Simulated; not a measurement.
# The gap of InS/InS (GaSe type multilayer): a ladder of methods and an error budget, part 2 of 2

Aim: a best estimate of the quasiparticle gap of InS/InS (GaSe type multilayer), with each correction and its cost laid out.

Density functionals, hybrids, G0W0, plane waves, PAW. Known limits of the many-body steps: not at the basis limit; coarse mesh for a sheet; no spin-orbit coupling.

So far. Step 4 (PBE+SOC): The gap is that of PBE. Step 5 (HSE06): The gap stands +0.83 eV against PBE.

**6. G0W0, 6×6×1 mesh, 218 empty bands, screening to 28 eV, PAW set soft_1 files**

Now the one-shot GW correction: screening in the RPA, then the self-energy of the levels asked for. This step takes PAW set soft_1 files.

This step: G0W0 on PBE, plane waves, PAW; PAW set soft_1.

input.yaml reads:

```yaml
crystal:
  lattice:
    - [3.8785690487, 0.0, 0.0]
    - [-1.9392845244, 3.3589393265, 0.0]
    - [0.0, 0.0, 49.8]
  atoms:
    - { symbol: In, position: [0.3333333333, 0.6666666667, 0.4467354628] }
    - { symbol: In, position: [0.3333333333, 0.6666666667, 0.390549983] }
    - { symbol: S, position: [0.6666666667, 0.3333333333, 0.470502757] }
    - { symbol: S, position: [0.6666666667, 0.3333333333, 0.3666339548] }
    - { symbol: In, position: [0.6666666667, 0.3333333333, 0.609450017] }
    - { symbol: In, position: [0.6666666667, 0.3333333333, 0.5532645372] }
    - { symbol: S, position: [0.3333333333, 0.6666666667, 0.6333660452] }
    - { symbol: S, position: [0.3333333333, 0.6666666667, 0.529497243] }
  periodic: [true, true, false]
kpoints:
  mp_grid: { grid: [6, 6, 1] }
hamiltonian:
  xc: pbe
  pseudopotentials: { kind: paw, paw: { folder: soft_1 } }
scf:
  occupations: { method: fixed }
gw:
  n_empty_bands: 218
  ecut_chi: 28
  qp_bands: [v2, c2]
  qp_kpoints: band_edges
  screening: { model: contour_deformation }
```

Run with:

```bash
$ dft run input.yaml --threads 8 --pin off --max-ram 17510MiB --backend cpu --events-out ev --progress --plain --runs-dir out
```

Numbers of over 12 decimals in the logs are rounded to 6 here.

Log:

```text
[...]
Crystal: 8 atoms, lattice volume = 648.788 Å³
Basis set: ecut = 420 eV, 12815 PW (Γ)
Bands: 46, of which v1, the nominal top of the filled ones, is band 38 counted from 1 (37 counted from 0)
Symmetry: 12 space group operations
[...]
k-points: 7 of 36
[...]
1    40     -3.5717   -10.7255    -2.9268   -14.7898  0.7718    -2.3893    -2.4340  root
[...]
6    37     -7.2214   -15.4871     1.8670   -13.3776  0.7615    -7.4651    -7.4638  root
     6    38     -7.2214   -15.4871     1.8670   -13.3776  0.7615    -7.4651    -7.4638  root
     6    39     -3.8141    -7.0168    -2.9356   -10.4854  0.7846    -3.2759    -3.2811  root
     6    40     -3.5633    -7.4112    -2.9716   -10.9632  0.7792    -2.9755    -2.9829  root
[key lines of the parts left out:]
SCF converged after 11 iterations
Free energy (F): -26004.095426 eV
Fermi energy:    -6.153202 eV
```

Run time: 58 s. Hardware: 8 threads of Arm Neoverse V2, shared host; peak memory 3.5 GiB; 7 min of CPU time.

This step gave:

* bands summed: 256
* plane waves in the screening matrix: 229
* G0W0 gap on the mesh: 2.386 eV
* k of the valence top: 0, 0, 0
* k of the conduction bottom: 0, 0, 0
* starting gap on the mesh: 1.420 eV
* least direct G0W0 gap on the computed points: 2.386 eV

The gap on the mesh goes from 1.42 eV to 2.39 eV, a correction of +0.97 eV. Between the two edge states, bare exchange in place of the xc potential would open the gap by 5.33 eV, and correlation takes back 4.37 eV. The start differs from the 1.38 eV found before because this mesh misses an edge.

**7. G0W0, 6×6×1 mesh, 520 empty bands, screening to 50 eV, PAW set soft_1 files**

Bands and screening cutoff are moved together, since each hides the error of the other.

Edit input.yaml of step 6 so:

```diff
@@ -22,5 +22,6 @@
   occupations: { method: fixed }
+  convergence: { dr2_threshold: 1.0e-10 }
 gw:
-  n_empty_bands: 218
-  ecut_chi: 28
+  n_empty_bands: 520
+  ecut_chi: 50.0
   qp_bands: [v2, c2]
```

Log:

```text
[...]
Crystal: 8 atoms, lattice volume = 648.788 Å³
Basis set: ecut = 420 eV, 12815 PW (Γ)
Bands: 46, of which v1, the nominal top of the filled ones, is band 38 counted from 1 (37 counted from 0)
Symmetry: 12 space group operations
[...]
k-points: 7 of 36
[...]
SCF iter   1: F=—  HF=-26005.718245 eV  |F-HF|=—  |Δ(HF+E_count)|=         —  Δρ=2.18e-2  dr2=6.56e0  ethr=3.10e-3  ⟨swp⟩=7.3  Hψ=1544  notcnv=0  defer=40
[...]
SCF iter  15: F=-26004.095426 eV  HF=-26004.095426 eV  |F-HF|=5.82e-11  |Δ(HF+E_count)|=  2.55e-11  Δρ=4.02e-8  dr2=5.13e-11  ethr=1.00e-12  ⟨swp⟩=22.4  Hψ=1767  notcnv=0
SCF 1 converged in 15 iterations: F = -26004.095426 eV  dr2 = 5.13e-11
[...]
G₀W₀ screening: q 1/7
[... further progress lines ...]
SCF converged after 15 iterations
Free energy (F): -26004.095426 eV
[...]
Internal energy: -26004.095426 eV  (E = F + TS)
E sigma→0 (E₀):  -26004.095426 eV
Fermi energy:    -6.153199 eV
[...]
--- Band table (eV; the first three rows and the last of 7) ---
  k-point 0: bands = [... 34 lower, -7.0531, -7.0531, -6.8132, -6.1532, -4.7334, -4.1850, -3.1716, -3.0871, ... 4 higher]
  k-point 1: bands = [... 34 lower, -7.3568, -7.2942, -6.5514, -6.1543, -3.7967, -3.5717, -2.5450, -2.3974, ... 4 higher]
  k-point 2: bands = [... 34 lower, -7.8168, -7.7297, -6.7239, -6.6327, -3.7974, -3.5593, -3.4835, -3.3467, ... 4 higher]
  k-point 6: bands = [... 34 lower, -7.8589, -7.8589, -7.2214, -7.2214, -3.8141, -3.5633, -2.8782, -2.8782, ... 4 higher]
  ° read free of the cell's end (the report's vacuum.weakly_bound_levels)
[...]
0    37     -6.8132   -15.8944     1.7488   -13.6624  0.7422    -7.3037    -7.2965  root
     0    38     -6.1532   -16.1509     1.5064   -14.3091  0.7516    -6.4906    -6.4886  root
     0    39     -4.7334   -10.1925    -2.8705   -13.6845  0.7814    -4.1066    -4.1119  root
     0    40     -4.1850   -10.5482    -2.9549   -14.2388  0.7717    -3.4352    -3.4492  root
     1    37     -6.5514   -16.1667     1.7487   -13.9583  0.7474    -7.0159    -7.0110  root
     1    38     -6.1543   -16.6382     1.6632   -14.6046  0.7512    -6.5272    -6.5247  root
     1    39     -3.7967   -10.6973    -3.1183   -14.6090  0.7707    -2.9918    -3.0033  root
     1    40     -3.5717   -10.7255    -3.2183   -14.7898  0.7655    -2.7105    -2.7256  root
     2    37     -6.7239   -16.1166     1.7192   -13.9340  0.7498    -7.1919    -7.1872  root
     2    38     -6.6327   -16.1777     1.6711   -14.0542  0.7515    -7.0893    -7.0850  root
     2    39     -3.7974    -7.2075    -3.2630   -10.9437  0.7870    -3.3201    -3.3240  root
     2    40     -3.5593    -9.3680    -3.3208   -13.4495  0.7744    -2.7863    -2.7985  root
     3    37     -7.3841   -15.2764     1.7224   -12.9966  0.7470    -7.9507    -7.9416  root
     3    38     -7.0704   -15.4949     1.6136   -13.3722  0.7542    -7.5850    -7.5794  root
     3    39     -4.1360    -7.8774    -3.0228   -11.3375  0.7835    -3.6956    -3.6987  root
     3    40     -3.8827    -8.9005    -3.2038   -12.7584  0.7818    -3.2212    -3.2287  root
     4    37     -6.5093   -16.2778     1.6868   -14.1502  0.7508    -6.9542    -6.9502  root
     4    38     -6.4549   -16.5414     1.7361   -14.3846  0.7501    -6.8792    -6.8757  root
     4    39     -3.1840   -10.7415    -3.4260   -15.0885  0.7634    -2.2444    -2.2631  root
     4    40     -3.1126   -10.8104    -3.4536   -15.1892  0.7615    -2.1654    -2.1874  root
     6    37     -7.2214   -15.4871     1.5863   -13.3777  0.7577    -7.7504    -7.7445  root
     6    38     -7.2214   -15.4871     1.5863   -13.3777  0.7577    -7.7504    -7.7445  root
     6    39     -3.8141    -7.0169    -3.0807   -10.4854  0.7838    -3.4235    -3.4262  root
     6    40     -3.5633    -7.4112    -3.1211   -10.9632  0.7780    -3.1286    -3.1324  root
```

Wall time 3.1 min (8 threads); peak memory 8.9 GiB; 24 min of CPU time.

This step gave:

```
bands summed                                 : 558
plane waves in the screening matrix          : 501
q-points in the mesh                         : 36
G0W0 gap on the mesh                         : 2.377 eV
k of the valence top                         : 0, 0, 0
k of the conduction bottom                   : 0, 0, 0
starting gap on the mesh                     : 1.420 eV
Z at the valence top                         : 0.7516
Z at the conduction bottom                   : 0.7814
least direct G0W0 gap on the computed points : 2.377 eV
```

Against the run with 6×6×1 mesh, 218 empty bands, screening to 28 eV, PAW set soft_1 files, the gap moves by −0.009 eV.

Limits: finite bands, cutoff and mesh; coarse mesh for a sheet; no spin-orbit coupling. v1 is the top filled band, c1 the lowest empty one. The levels before and after the correction (eV, zero at the valence-band top of each column):

```tsv
	conduction bottom	valence top
Kohn-Sham	1.42	0.00
G0W0	2.38	0.00
```

```tsv
	level	occupation	energy (eV)
Kohn-Sham	Γ v2	2	-0.660
Kohn-Sham	Γ v1	2	0.000
Kohn-Sham	Γ c1	0	1.420
Kohn-Sham	Γ c2	0	1.968
G0W0	Γ v2	2	-0.808
G0W0	Γ v1	2	0.000
G0W0	Γ c1	0	2.377
G0W0	Γ c2	0	3.039
```

How the two edges are built up, in eV (the quasiparticle level is the starting level plus Σx plus Σc less Vxc):

```tsv
run	edge	start	Σx	Σc	Vxc	Z	QP
256 bands	valence top	-6.15	-16.15	1.74	-14.31	0.76	-6.25
256 bands	conduction bottom	-4.73	-10.19	-2.63	-13.68	0.79	-3.87
558 bands	valence top	-6.15	-16.15	1.51	-14.31	0.75	-6.49
558 bands	conduction bottom	-4.73	-10.19	-2.87	-13.68	0.78	-4.11
```

**8. The ladder**

Times are wall times on 8 threads of Arm Neoverse V2, shared host, good to a factor of about two. G0W0 rows are gaps on the mesh, lowered by the amount that the mesh misses the start's edges, a rough step that assumes the same correction there.

```tsv
level	gap (eV)	least direct gap (eV)	time
PBE	1.38	1.42	6.4 s
PBE+SOC	1.39	1.42	29 s
HSE06	2.21	2.22	60 s
G0W0@PBE (218 empty bands)	2.35	-	58 s
G0W0@PBE (520 empty bands)	2.34	-	3.1 min
```

**9. Adding up the best estimate**

```tsv
term	eV	running total (eV)
G0W0 on the mesh, top rung	2.377	2.377
to the limit, by a line in one over the bands through the two top rungs	−0.008	2.369
band edges off the mesh	−0.036	2.333
spin-orbit change, from PBE	+0.001	2.334
```

**10. Results**

```json
{
  "PBE gap": "1.38 eV, indirect (only 36 meV under the direct gap)",
  "HSE06": "2.21 eV",
  "G0W0, top rung on the mesh": "2.38 eV",
  "best estimate, G0W0@PBE with spin-orbit change": "2.33 eV",
  "GW settings of the top rung": "6×6×1 mesh, 520 empty bands, screening to 50 eV, PAW set soft_1 files",
  "known limits": "one-shot GW, static lattice; one k mesh, untested; coarse mesh for a sheet"
}
```

In words: The best estimate for G0W0@PBE is 2.33 eV, indirect (only 34 meV under the direct gap) by PBE+SOC, against 1.39 eV at the start (both with spin-orbit coupling). The limit rests on the two highest rungs, unchecked by another pair. The term for edges off the mesh assumes that the correction there equals that on the mesh, which is rough. Among the functionals HSE06 comes nearest: −0.12 eV from the estimate. All runs took 5.9 min, 70 % of it in G0W0. The mesh in the plane is coarse for a sheet; gap and any exciton binding can still move on denser ones.

[Paths, hosts, dates, memory and timing lines, banners, echoed tables and standing remarks are left out of the program output.]

[Logs are printed without paths, hosts, clocks, repeated set-up lines and the standing remarks that a program may print on its own settings, such as how far it seeks lower states.]

[Runs of the session that timed out or met a known fault of the program may be left out.]

[Cells called generated may have been cut or substituted from an entry of the Crystallography Open Database or the Materials Project.]

[Hosts, paths, dates, database ids (printed as entryN), source tags and the programs' standing remarks are cut or masked in the printed files.]
